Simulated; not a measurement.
### 6-layer 1T-MgBr2 (AA) in a perpendicular field

The cell holds 18 atoms: 12 Br and 6 Mg. Its edges and angles: a = 3.821 Å, b = 3.821 Å, c = 52.451 Å, α = 90.0°, β = 90.0°, γ = 120.0°. Regions: layer 1: 1T-MgBr2, 3 atoms (2 Br and 1 Mg); layer 2: 1T-MgBr2, 3 atoms (2 Br and 1 Mg); layer 3: 1T-MgBr2, 3 atoms (2 Br and 1 Mg); layer 4: 1T-MgBr2, 3 atoms (2 Br and 1 Mg); layer 5: 1T-MgBr2, 3 atoms (2 Br and 1 Mg); layer 6: 1T-MgBr2, 3 atoms (2 Br and 1 Mg). Vacuum lies along c.

| Quantity | Value |
| --- | --- |
| method | plane-wave DFT, PBE-D3(BJ), built-in PAW (and 1 further level or step) |
| program | unnamed code |
| settings of one run | cutoff 420 eV, 12×12×1 k-mesh, Fermi-Dirac occupations, smearing width 0.02585 eV, 6 layers, stack 6-layer 1T-MgBr2 (AA), PAW set soft 2 |
| cost | 6 runs, 17 min in all on 4 threads of Arm Neoverse V1, shared host (the runs of this entry) |
| notes | The program’s warnings: xc potential rough in thin density. Semilocal functionals give gaps that are too small, and excitons are not included. Spin-orbit coupling is left out. |
| gap without field | 4.47 eV |
| ionisation energy, upper face | 7.24 eV |
| electron affinity, upper face | 2.77 eV |
| equivalent conductor thickness, atoms held | 26.0 Å |

The induced dipole equals that of a perfect conductor 26.00 Å thick, while the outer atoms lie 34.45 Å apart; an out-of-plane ε follows only once a thickness t is chosen, by 1 − 1/ε = 26.00 Å / t. The gap goes from 4.47 eV to 1.85 eV at 0.3 V/Å. In a field the lowest empty level of a wide-gap layer can be a state in the vacuum, whose place depends on the cell.

[Hosts, paths, dates, database ids (printed as entryN), source tags and the programs' standing remarks are cut or masked in the printed files.]

[Maps of the electrostatic potential energy from the program leave out the sawtooth potential of an applied field or a dipole correction, so their vacuum need not be flat; planar profiles and work functions include it.]
